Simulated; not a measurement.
## Is LaAgB in the AlB2 type a stable metal?

Question: is the lattice of LaAgB in the AlB2 type stable, and if so, what are its coupling constant and resistivity?

Calculated with an electronic-structure code; DFT PBE, scalar-relativistic, plane waves, PAW; PAW set soft_1.

The structure was built from a prototype and need not be the compound's stable phase.

**1. The structure**

The structure is hexagonal, space group P-6m2 (No. 187). Conventional cell: a = 4.065 Å, b = 4.065 Å, c = 4.268 Å, α = 90.00°, β = 90.00°, γ = 120.00°. Nearest to La lie 6 B at 3.17 Å and 6 Ag at 3.17 Å. Nearest to B lie 3 Ag at 2.35 Å and 6 La at 3.17 Å. Nearest to Ag lie 3 B at 2.35 Å and 6 La at 3.17 Å. Farther neighbours are not listed.

As a file:

```cif
data_structure
_symmetry_space_group_name_H-M 'P 1'
_symmetry_Int_Tables_number 1
_cell_length_a 4.0648
_cell_length_b 4.0649
_cell_length_c 4.2681
_cell_angle_alpha 90.000
_cell_angle_beta 90.000
_cell_angle_gamma 120.000
_cell_volume 61.07
loop_
_atom_site_label
_atom_site_type_symbol
_atom_site_fract_x
_atom_site_fract_y
_atom_site_fract_z
_atom_site_occupancy
La1 La 0.00000 0.00000 0.00000 1
B2 B 0.33333 0.66667 0.50000 1
Ag3 Ag 0.66667 0.33333 0.50000 1
```

**2. Relaxing cell and atoms**

The structure is brought to rest under this functional.

The input, input.yaml:

```yaml
crystal:
  lattice:
    - [4.06485, 0.0, 0.0]
    - [-2.03243, 3.52027, 0.0]
    - [0.0, 0.0, 4.2681]
  atoms:
    - { symbol: La, position: [0.0, 0.0, 0.0] }
    - { symbol: B, position: [0.33333333, 0.66666667, 0.5] }
    - { symbol: Ag, position: [0.66666667, 0.33333333, 0.5] }
kpoints:
  mp_grid: { grid: [9, 9, 8] }
hamiltonian:
  xc: pbe
  pseudopotentials: { kind: paw, paw: { folder: soft_1 } }
scf:
  occupations: { method: gaussian, width: 0.1 }
output:
  forces: true
  stress: true
  eigenvalues: true
relax:
  adjacent_minimum: "off"
  f_tol: 0.005
  max_steps: 80
  cell: { stress_tol: 0.05 }
```

Launch:

```bash
$ dft run input.yaml --threads 4 --pin off --max-ram 12288MiB --backend cpu --events-out ev --progress --plain --runs-dir out
```

Numbers of over 12 decimals in the logs are rounded to 6 here.

Log:

```text
Engine: dft, aarch64-unknown-linux-gnu
Pseudopotentials: kind: paw
Pseudopotential: La, paw, valence charge 11, recommended cutoff 420 eV (normal), soft_1/La.paw
Pseudopotential: B, paw, valence charge 3, recommended cutoff 420 eV (normal), soft_1/B.paw
Pseudopotential: Ag, paw, valence charge 19, recommended cutoff 420 eV (normal), soft_1/Ag.paw
Functional definition: PBE
  parameter kappa = 0.804
  parameter beta = 0.066725
  exchange = pbe_x(kappa = kappa, mu = beta*pi^2/3)
  correlation = pbe_c(beta = beta)
Crystal: 3 atoms, lattice volume = 61.074 Å³
Basis set: ecut = 420 eV, 1203 PW (Γ), exchange–correlation on 60×60×60 points (8 copies of the dense FFT grid, shifted against one another)
Bands: 21, of which v1, the nominal top of the filled ones, is band 17 counted from 1 (16 counted from 0)
Symmetry: 12 space group operations
Space group: P-6m2 (ITA 187), of the structure as read, at distance tolerance 3.9e-5 Å
k-points: 60 of 648 (time reversal used)
Non-local potential: La, projectors of the file, l = 0: 3, l = 1: 2, l = 2: 2, l = 3: 3
Non-local potential: B, projectors of the file, l = 0: 2, l = 1: 2, l = 2: 1
Non-local potential: Ag, projectors of the file, l = 0: 3, l = 1: 2, l = 2: 2, l = 3: 1
PAW form: soft (Blöchl's): semilocal exchange-correlation on the pseudo side does not see the compensation charge
PAW one-centre angular grid: La, 590 points (default); XC on 64 Gauss nodes
PAW one-centre angular grid: B, 110 points (default); XC on 64 Gauss nodes
PAW one-centre angular grid: Ag, 590 points (default); XC on 64 Gauss nodes
Initial density: superposition of atomic densities (chi_scale 0.1, normalization cell, long waves kept (reshape's long-wave potential 0.00 eV rms))
Initial wavefunctions: pseudopotential atomic-orbital guess
Functional: x = pbe(κ = 0.804, μ = 0.219515), c = pbe(β = 0.066725)
SCF iter   1: F=—  HF=-14002.221867 eV  |F-HF|=—  |Δ(HF+E_count)|=         —  Δρ=2.27e-1  dr2=4.90e1  ethr=3.10e-3  ⟨swp⟩=3.0  Hψ=4402  notcnv=0
preconditioner: auto → Kerker (q_TF=auto, 2.462 Å⁻¹)  [metal: Δε(μ)=0.009 eV  Ē_g=7.247 eV  σ=0.100 eV  W_gap=0.05  n_scr=20 (ndim 8)  ℏωp=22.8 eV  f_vac=0.000  D(μ)=4.62/eV (n_scr^D=58)]
SCF iter   2: F=—  HF=-13997.556501 eV  |F-HF|=—  |Δ(HF+E_count)|=    4.67e0  Δρ=7.06e-2  dr2=6.03e0  ethr=3.10e-3  ⟨swp⟩=2.9  Hψ=3188  notcnv=0  defer=3
SCF iter   3: F=—  HF=-13996.669748 eV  |F-HF|=—  |Δ(HF+E_count)|=   8.87e-1  Δρ=2.87e-2  dr2=1.17e0  ethr=3.10e-3  ⟨swp⟩=2.8  Hψ=2581  notcnv=0  defer=15
SCF iter   4: F=—  HF=-13996.393738 eV  |F-HF|=—  |Δ(HF+E_count)|=   2.76e-1  Δρ=3.85e-3  dr2=1.54e-2  ethr=3.10e-3  ⟨swp⟩=3.3  Hψ=2485  notcnv=0  defer=16
SCF iter   5: F=—  HF=-13996.390015 eV  |F-HF|=—  |Δ(HF+E_count)|=   3.72e-3  Δρ=9.97e-4  dr2=5.21e-4  ethr=4.65e-5  ⟨swp⟩=2.6  Hψ=2622  notcnv=0  defer=16
SCF iter   6: F=—  HF=-13996.390059 eV  |F-HF|=—  |Δ(HF+E_count)|=   4.40e-5  Δρ=2.88e-4  dr2=1.04e-4  ethr=1.58e-6  ⟨swp⟩=2.0  Hψ=2237  notcnv=0  defer=16
SCF iter   7: F=—  HF=-13996.390046 eV  |F-HF|=—  |Δ(HF+E_count)|=   1.22e-5  Δρ=7.96e-5  dr2=7.48e-6  ethr=3.17e-7  ⟨swp⟩=2.0  Hψ=1629  notcnv=0  defer=16
SCF iter   8: F=—  HF=-13996.390054 eV  |F-HF|=—  |Δ(HF+E_count)|=   7.40e-6  Δρ=1.69e-5  dr2=1.89e-7  ethr=2.27e-8  ⟨swp⟩=2.0  Hψ=1833  notcnv=0  defer=16
SCF iter   9: F=-13996.390054 eV  HF=-13996.390054 eV  |F-HF|=1.37e-8  |Δ(HF+E_count)|=   5.99e-8  Δρ=4.70e-6  dr2=2.02e-8  ethr=3.03e-10  ⟨swp⟩=7.7  Hψ=6651  notcnv=0
SCF 1 converged in 9 iterations: F = -13996.390054 eV  dr2 = 2.02e-8
  greatest PAW one-centre occupation: 1.002 electrons in one spin orbital (limit 2), on the Ag atom at site 2 (counted from 0), in its partial waves of l = 0
relax step   1: F+E_penalty+E_count = -13996.39005372 eV  Δ(F+E_penalty+E_count) = +0.000e0 eV  max|allowed force component| = 7.247e-17 eV/Å  Δτ_max = 0.0000 Å  P = -0.901 GPa  Ω = 61.074 Å³  (9 SCF iters, dr2 threshold 1.00e-7 eV, accepted)
Crystal: 3 atoms, lattice volume = 60.118 Å³
Initial density: handed on by an earlier stage of this run
Initial wavefunctions: those handed on with the density
iter 1 solved again at ethr=3.45e-5 eV; its pass at ethr=3.10e-3 eV (dr2=1.14e-2 eV) is discarded
SCF iter   1: F=—  HF=-13996.395841 eV  |F-HF|=—  |Δ(HF+E_count)|=         —  Δρ=3.31e-3  dr2=1.12e-2  ethr=3.45e-5  ⟨swp⟩=1.1  Hψ=8610  notcnv=0
preconditioner: auto → Kerker (q_TF=auto, 2.469 Å⁻¹)  [metal: Δε(μ)=0.037 eV  Ē_g=8.925 eV  σ=0.100 eV  W_gap=0.21  n_scr=20 (ndim 8)  ℏωp=23.0 eV  f_vac=0.000  D(μ)=2.30/eV (n_scr^D=20)]
SCF iter   2: F=—  HF=-13996.393390 eV  |F-HF|=—  |Δ(HF+E_count)|=   2.45e-3  Δρ=1.11e-3  dr2=8.79e-4  ethr=3.41e-5  ⟨swp⟩=2.0  Hψ=1607  notcnv=0
SCF iter   3: F=—  HF=-13996.393177 eV  |F-HF|=—  |Δ(HF+E_count)|=   2.13e-4  Δρ=5.39e-4  dr2=2.66e-4  ethr=2.66e-6  ⟨swp⟩=2.3  Hψ=2058  notcnv=0
SCF iter   4: F=—  HF=-13996.393108 eV  |F-HF|=—  |Δ(HF+E_count)|=   6.90e-5  Δρ=1.25e-4  dr2=9.35e-6  ethr=8.06e-7  ⟨swp⟩=2.0  Hψ=1754  notcnv=0
SCF iter   5: F=—  HF=-13996.393106 eV  |F-HF|=—  |Δ(HF+E_count)|=   2.02e-6  Δρ=2.66e-5  dr2=6.15e-7  ethr=2.83e-8  ⟨swp⟩=2.8  Hψ=2215  notcnv=0
SCF iter   6: F=-13996.393106 eV  HF=-13996.393106 eV  |F-HF|=5.02e-8  |Δ(HF+E_count)|=  2.95e-10  Δρ=1.16e-5  dr2=1.06e-7  ethr=9.09e-10  ⟨swp⟩=6.3  Hψ=6148  notcnv=0
SCF 2 converged in 6 iterations: F = -13996.393106 eV  dr2 = 1.06e-7
relax step   2: F+E_penalty+E_count = -13996.39310557 eV  Δ(F+E_penalty+E_count) = -3.052e-3 eV  max|allowed force component| = 2.787e-16 eV/Å  Δτ_max = 0.0000 Å  P = +0.451 GPa  Ω = 60.118 Å³  energy of the carried Pulay correction = +3.219e-4 eV  (6 SCF iters, dr2 threshold 3.00e-7 eV, accepted)
Crystal: 3 atoms, lattice volume = 60.389 Å³
iter 1 solved again at ethr=1.72e-6 eV; its pass at ethr=3.10e-3 eV (dr2=5.67e-4 eV) is discarded
SCF iter   1: F=—  HF=-13996.394268 eV  |F-HF|=—  |Δ(HF+E_count)|=         —  Δρ=7.08e-4  dr2=5.04e-4  ethr=1.72e-6  ⟨swp⟩=2.1  Hψ=8653  notcnv=0
preconditioner: auto → Kerker (q_TF=auto, 2.467 Å⁻¹)  [metal: Δε(μ)=0.015 eV  Ē_g=8.957 eV  σ=0.100 eV  W_gap=0.08  n_scr=20 (ndim 8)  ℏωp=22.9 eV  f_vac=0.000  D(μ)=2.32/eV (n_scr^D=20)]
SCF iter   2: F=—  HF=-13996.394164 eV  |F-HF|=—  |Δ(HF+E_count)|=   1.05e-4  Δρ=3.19e-4  dr2=7.74e-5  ethr=1.53e-6  ⟨swp⟩=2.0  Hψ=1644  notcnv=0
SCF iter   3: F=—  HF=-13996.394147 eV  |F-HF|=—  |Δ(HF+E_count)|=   1.67e-5  Δρ=1.44e-4  dr2=2.12e-5  ethr=2.35e-7  ⟨swp⟩=2.4  Hψ=2180  notcnv=0
SCF iter   4: F=—  HF=-13996.394141 eV  |F-HF|=—  |Δ(HF+E_count)|=   6.16e-6  Δρ=3.96e-5  dr2=1.28e-6  ethr=6.42e-8  ⟨swp⟩=2.0  Hψ=1710  notcnv=0
SCF iter   5: F=-13996.394140 eV  HF=-13996.394140 eV  |F-HF|=9.98e-9  |Δ(HF+E_count)|=   3.16e-7  Δρ=1.07e-5  dr2=8.39e-8  ethr=9.09e-10  ⟨swp⟩=6.3  Hψ=6137  notcnv=0
SCF 3 converged in 5 iterations: F = -13996.394140 eV  dr2 = 8.39e-8
relax step   3: F+E_penalty+E_count = -13996.39414048 eV  Δ(F+E_penalty+E_count) = -1.035e-3 eV  max|allowed force component| = 1.095e-16 eV/Å  Δτ_max = 0.0000 Å  P = +0.065 GPa  Ω = 60.389 Å³  energy of the carried Pulay correction = +2.448e-4 eV  (5 SCF iters, dr2 threshold 3.00e-7 eV, accepted)
[...]
relax step   4: F+E_penalty+E_count = -13996.39426076 eV  Δ(F+E_penalty+E_count) = -1.203e-4 eV  max|allowed force component| = 1.642e-16 eV/Å  Δτ_max = 0.0000 Å  P = -0.001 GPa  Ω = 60.439 Å³  energy of the carried Pulay correction = +2.352e-4 eV  (5 SCF iters, dr2 threshold 1.19e-7 eV, accepted)
Basis set: ecut = 420 eV, 1203 PW (Γ), exchange–correlation on 54×54×60 points (8 copies of the dense FFT grid, shifted against one another)
Initial wavefunctions: pseudopotential atomic-orbital guess (no wavefunctions were taken with the density)
iter 1 solved again at ethr=1.30e-7 eV; its pass at ethr=3.10e-3 eV (dr2=4.30e-5 eV) is discarded
SCF iter   1: F=—  HF=-13996.394058 eV  |F-HF|=—  |Δ(HF+E_count)|=         —  Δρ=3.19e-5  dr2=1.04e-7  ethr=1.30e-7  ⟨swp⟩=3.1  Hψ=8736  notcnv=0
SCF iter   2: F=—  HF=-13996.394040 eV  |F-HF|=—  |Δ(HF+E_count)|=   1.78e-5  Δρ=1.59e-5  dr2=2.85e-8  ethr=3.14e-10  ⟨swp⟩=2.0  Hψ=2232  notcnv=0
SCF iter   3: F=—  HF=-13996.394040 eV  |F-HF|=—  |Δ(HF+E_count)|=   3.75e-7  Δρ=7.32e-6  dr2=8.82e-9  ethr=8.64e-11  ⟨swp⟩=2.0  Hψ=1723  notcnv=0
SCF iter   4: F=—  HF=-13996.394040 eV  |F-HF|=—  |Δ(HF+E_count)|=   8.36e-8  Δρ=9.40e-7  dr2=9.96e-10  ethr=2.67e-11  ⟨swp⟩=2.0  Hψ=1753  notcnv=0
SCF iter   5: F=—  HF=-13996.394040 eV  |F-HF|=—  |Δ(HF+E_count)|=  4.15e-10  Δρ=2.16e-7  dr2=3.23e-11  ethr=3.02e-12  ⟨swp⟩=2.2  Hψ=1869  notcnv=0
SCF iter   6: F=-13996.394040 eV  HF=-13996.394040 eV  |F-HF|=0.00e0  |Δ(HF+E_count)|=  3.64e-12  Δρ=3.81e-8  dr2=7.62e-13  ethr=1.00e-12  ⟨swp⟩=5.2  Hψ=5490  notcnv=0
SCF 5 converged in 6 iterations: F = -13996.394040 eV  dr2 = 7.62e-13
relax step   5: F+E_penalty+E_count = -13996.39404038 eV  Δ(F+E_penalty+E_count) = +2.204e-4 eV  max|allowed force component| = 1.688e-16 eV/Å  Δτ_max = 0.0000 Å  P = +0.000 GPa  Ω = 60.439 Å³  stress off target by 1.26e-2 GPa  SCF on the basis re-selected at this cell (its energy is not comparable with the rows above)  (6 SCF iters)
basis re-selected at this cell: Δ(F+E_penalty+E_count) = +2.204e-4 eV, ΔP = +0.001 GPa vs the last step (what re-selecting the basis moved, of the pressure what is left beyond the Pulay correction that the steps carried, after the strain that the cell walked since its last selection, with what the two solves' SCF thresholds leave and, on support functions, any second-order correction that the steps lacked; it is no measure of the basis error at this ecutwfc). The dense FFT grid was sized anew with the basis: this SCF ran on 27×27×30 points, the steps before it on 30×30×30, so part of this shift can come from that change (see relax.cell in the input reference). [rest of the remark cut]
SCF converged after 6 iterations
Free energy (F): -13996.394040 eV
Harris-Foulkes:  -13996.394040 eV  (|F-HF|=0.00e0)
Internal energy: -13996.382537 eV  (E = F + TS)
E sigma→0 (E₀):  -13996.388288 eV
Entropy (-TS):   -0.011504 eV (-3.835 meV/atom)
Fermi energy:    12.664713 eV
--- Per-component energies (eV) ---
  E_band       = -339.786207
  E_kinetic    = 694.590855
  E_local      = -3323.498076  (includes V_loc(G=0)·N_el)
  E_nonlocal   = 126.641422
  E_hartree    = 1559.267199
  E_xc         = -333.526813
  E_vxc        = -383.439381  (∫ρ·V_xc dr)
  E_paw        = -9447.844871  (= ΣΔE_a)
  E_vpaw       = -572.615845  (= ΣTr[D̂ρ^β])
  E_aug_tail   = 0.000369  (compensation charges beyond the density's cutoff)
  E_ewald      = -3272.012622
  E_smearing   = -0.011504  (= −TS)
  E_closure    = -0.000000  (closes the sum)
  Σ components = -13996.394040   (vs F -13996.394040, Δ=0.00e0)
--- Forces (eV/Å), atoms counted from 1 ---
  atom   1  La    -0.00000000    -0.00000000    -0.00000000
  atom   2  B      0.00000000    -0.00000000    -0.00000000
  atom   3  Ag    -0.00000000     0.00000000     0.00000000
  max |Σ_I F_I| component: 1.60e-16 eV/Å
--- Stress (GPa, compression-positive) ---
       -0.006066      -0.000000      -0.000000
       -0.000000      -0.006066      -0.000000
       -0.000000      -0.000000       0.012587
  P = ⅓ Tr σ = 0.0002 GPa (0.002 kbar)
--- Band table (eV; the first three rows and the last of 60) ---
  k-point 0: bands = [... 13 lower, 7.5172, 12.8927, 13.0421, 13.1750, 13.1750, 14.2843, 14.9267, 14.9267]
  k-point 1: bands = [... 13 lower, 7.5213, 12.1377, 13.2765, 13.2765, 13.5675, 14.2733, 14.9325, 14.9325]
  k-point 2: bands = [... 13 lower, 7.5234, 11.1063, 13.5611, 13.5611, 14.1316, 14.2258, 14.9272, 14.9272]
  k-point 59: bands = [... 13 lower, 8.8653, 8.9258, 11.9586, 12.2080, 13.0400, 14.6553, 14.8938, 14.9151]
--- Relaxed structure (4 steps of the walk, 4 accepted, 1 SCFs on fresh bases) ---
  F+E_penalty+E_count = -13996.39404038 eV   max|allowed force component| = 1.688e-16 eV/Å   (the final SCF, on the basis selected at the relaxed cell)
  cell:  # Å, volume = 60.4391 Å³
    - [4.027286, 2.8600715505162664e-6, 6.135284885890397e-19]
    - [-2.013645, 3.487730, -3.067646216318822e-19]
    - [6.442054377092412e-19, 0, 4.302915]
  atoms:
    - { symbol: La, position: [0, 0, 0] }
    - { symbol: B, position: [0.333333, 0.666667, 0.500000] }
    - { symbol: Ag, position: [0.666667, 0.333333, 0.500000] }
```

Run time: 10 s. Hardware: 4 threads of Arm Neoverse V2, shared host; peak memory 0.54 GiB.

Relaxation path:

| step | energy less that of the first step (eV) | largest force component (eV/Å) | pressure (GPa) | volume (Å³) |
| --- | --- | --- | --- | --- |
| 1 | 0.0000 | 0.0000 | -0.90 | 61.07 |
| 2 | -0.0031 | 0.0000 | 0.45 | 60.12 |
| 3 | -0.0041 | 0.0000 | 0.07 | 60.39 |
| 4 | -0.0042 | 0.0000 | 0.00 | 60.44 |
| 5* | -0.0040 | 0.0000 | 0.00 | 60.44 |

Relaxation steps marked * repeat the geometry before them on a plane-wave basis chosen anew for their cell, so energy and pressure can jump there.

The run keeps the 12 symmetry operations that it works with, so distortions that break them were not tested.

| conventional cell, symmetrised | before | after | change |
| --- | --- | --- | --- |
| a (Å) | 4.065 | 4.027 | -0.9 % |
| b (Å) | 4.065 | 4.027 | -0.9 % |
| c (Å) | 4.268 | 4.303 | +0.8 % |
| volume (Å³/atom) | 20.36 | 20.15 | -1.0 % |

The relaxed structure:

```xyz
3
Lattice="4.0273 0.0000 0.0000 -2.0136 3.4877 0.0000 0.0000 0.0000 4.3029" Properties=species:S:1:pos:R:3 pbc="T T T"
La    0.0000    0.0000    0.0000
B     0.0000    2.3252    2.1515
Ag    2.0136    1.1626    2.1515
```

This step gave:

| Property | Result |
| --- | --- |
| pressure | 1.51e-4 GPa |
| volume per atom | 20.15 Å³/atom |
| metallic on mesh | yes |
| gap on the k-mesh | 0 eV |

The largest force is now zero by symmetry and the largest stress component 0.013 GPa.

**3. Relaxing tightly for phonons**

No force is left; the cell is relaxed once more with another smearing and tight thresholds.

input.yaml, the sections that differ from step 2:

```yaml
crystal:
  lattice:
    - [4.0272858341, 2.8601e-06, 0.0]
    - [-2.0136453939, 3.4877304106, 0.0]
    - [0.0, 0.0, 4.3029149204]
  atoms:
    - { symbol: La, position: [0.0, 0.0, 0.0] }
    - { symbol: B, position: [0.3333333333, 0.6666666667, 0.5] }
    - { symbol: Ag, position: [0.6666666667, 0.3333333333, 0.5] }
kpoints:
  mp_grid: { grid: [9, 9, 6] }
scf:
  occupations: { method: methfessel_paxton, width: 0.2 }
relax:
  adjacent_minimum: "off"
  f_tol: 0.001
  max_steps: 60
  cell: { stress_tol: 0.01 }
# hamiltonian, output: as in step 2
```

Log:

```text
[the first part of the log is left out]
  E_vxc        = -383.442799  (∫ρ·V_xc dr)
  E_paw        = -9447.833954  (= ΣΔE_a)
  E_vpaw       = -572.593383  (= ΣTr[D̂ρ^β])
  E_aug_tail   = 0.000369  (compensation charges beyond the density's cutoff)
  E_ewald      = -3271.819230
  E_smearing   = -0.001232  (= −TS)
  E_closure    = 0.000000  (closes the sum)
  Σ components = -13996.387316   (vs F -13996.387316, Δ=0.00e0)
[...]
--- Stress (GPa, compression-positive) ---
       -0.000033       0.000000       0.000000
       -0.000000      -0.000033       0.000000
        0.000000       0.000000       0.000188
  P = ⅓ Tr σ = 0.0000 GPa (0.000 kbar)
--- Band table (eV; the first three rows and the last of 48) ---
[...]
--- Relaxed structure (4 steps of the walk, 4 accepted, 1 SCFs on fresh bases) ---
[...]
cell:  # Å, volume = 60.4444 Å³
    - [4.026024, 2.859164144812168e-6, 0.0]
    - [-2.013015, 3.486638, 0.0]
    - [0.0, 0.0, 4.305988]
  atoms:
    - { symbol: La, position: [0, 0, 0.0] }
    - { symbol: B, position: [0.333333, 0.666667, 0.500000] }
    - { symbol: Ag, position: [0.666667, 0.333333, 0.500000] }
```

It took 7.6 s on 4 threads; peak memory 0.51 GiB; 28 s of CPU time.

Little changed from the start: no atom moved by 0.005 Å and no cell edge by 0.1 %.

This step gave:

- pressure: 4.07e-5 GPa

The largest force is now zero by symmetry and the largest stress component 1.9e-4 GPa, small enough for phonons.

(Part 1 of 3 ends here.)

[Logs are printed without paths, hosts, clocks, repeated set-up lines and the standing remarks that a program may print on its own settings, such as how far it seeks lower states.]

[Hosts, paths, dates, database ids (printed as entryN), source tags and the programs' standing remarks are cut or masked in the printed files.]
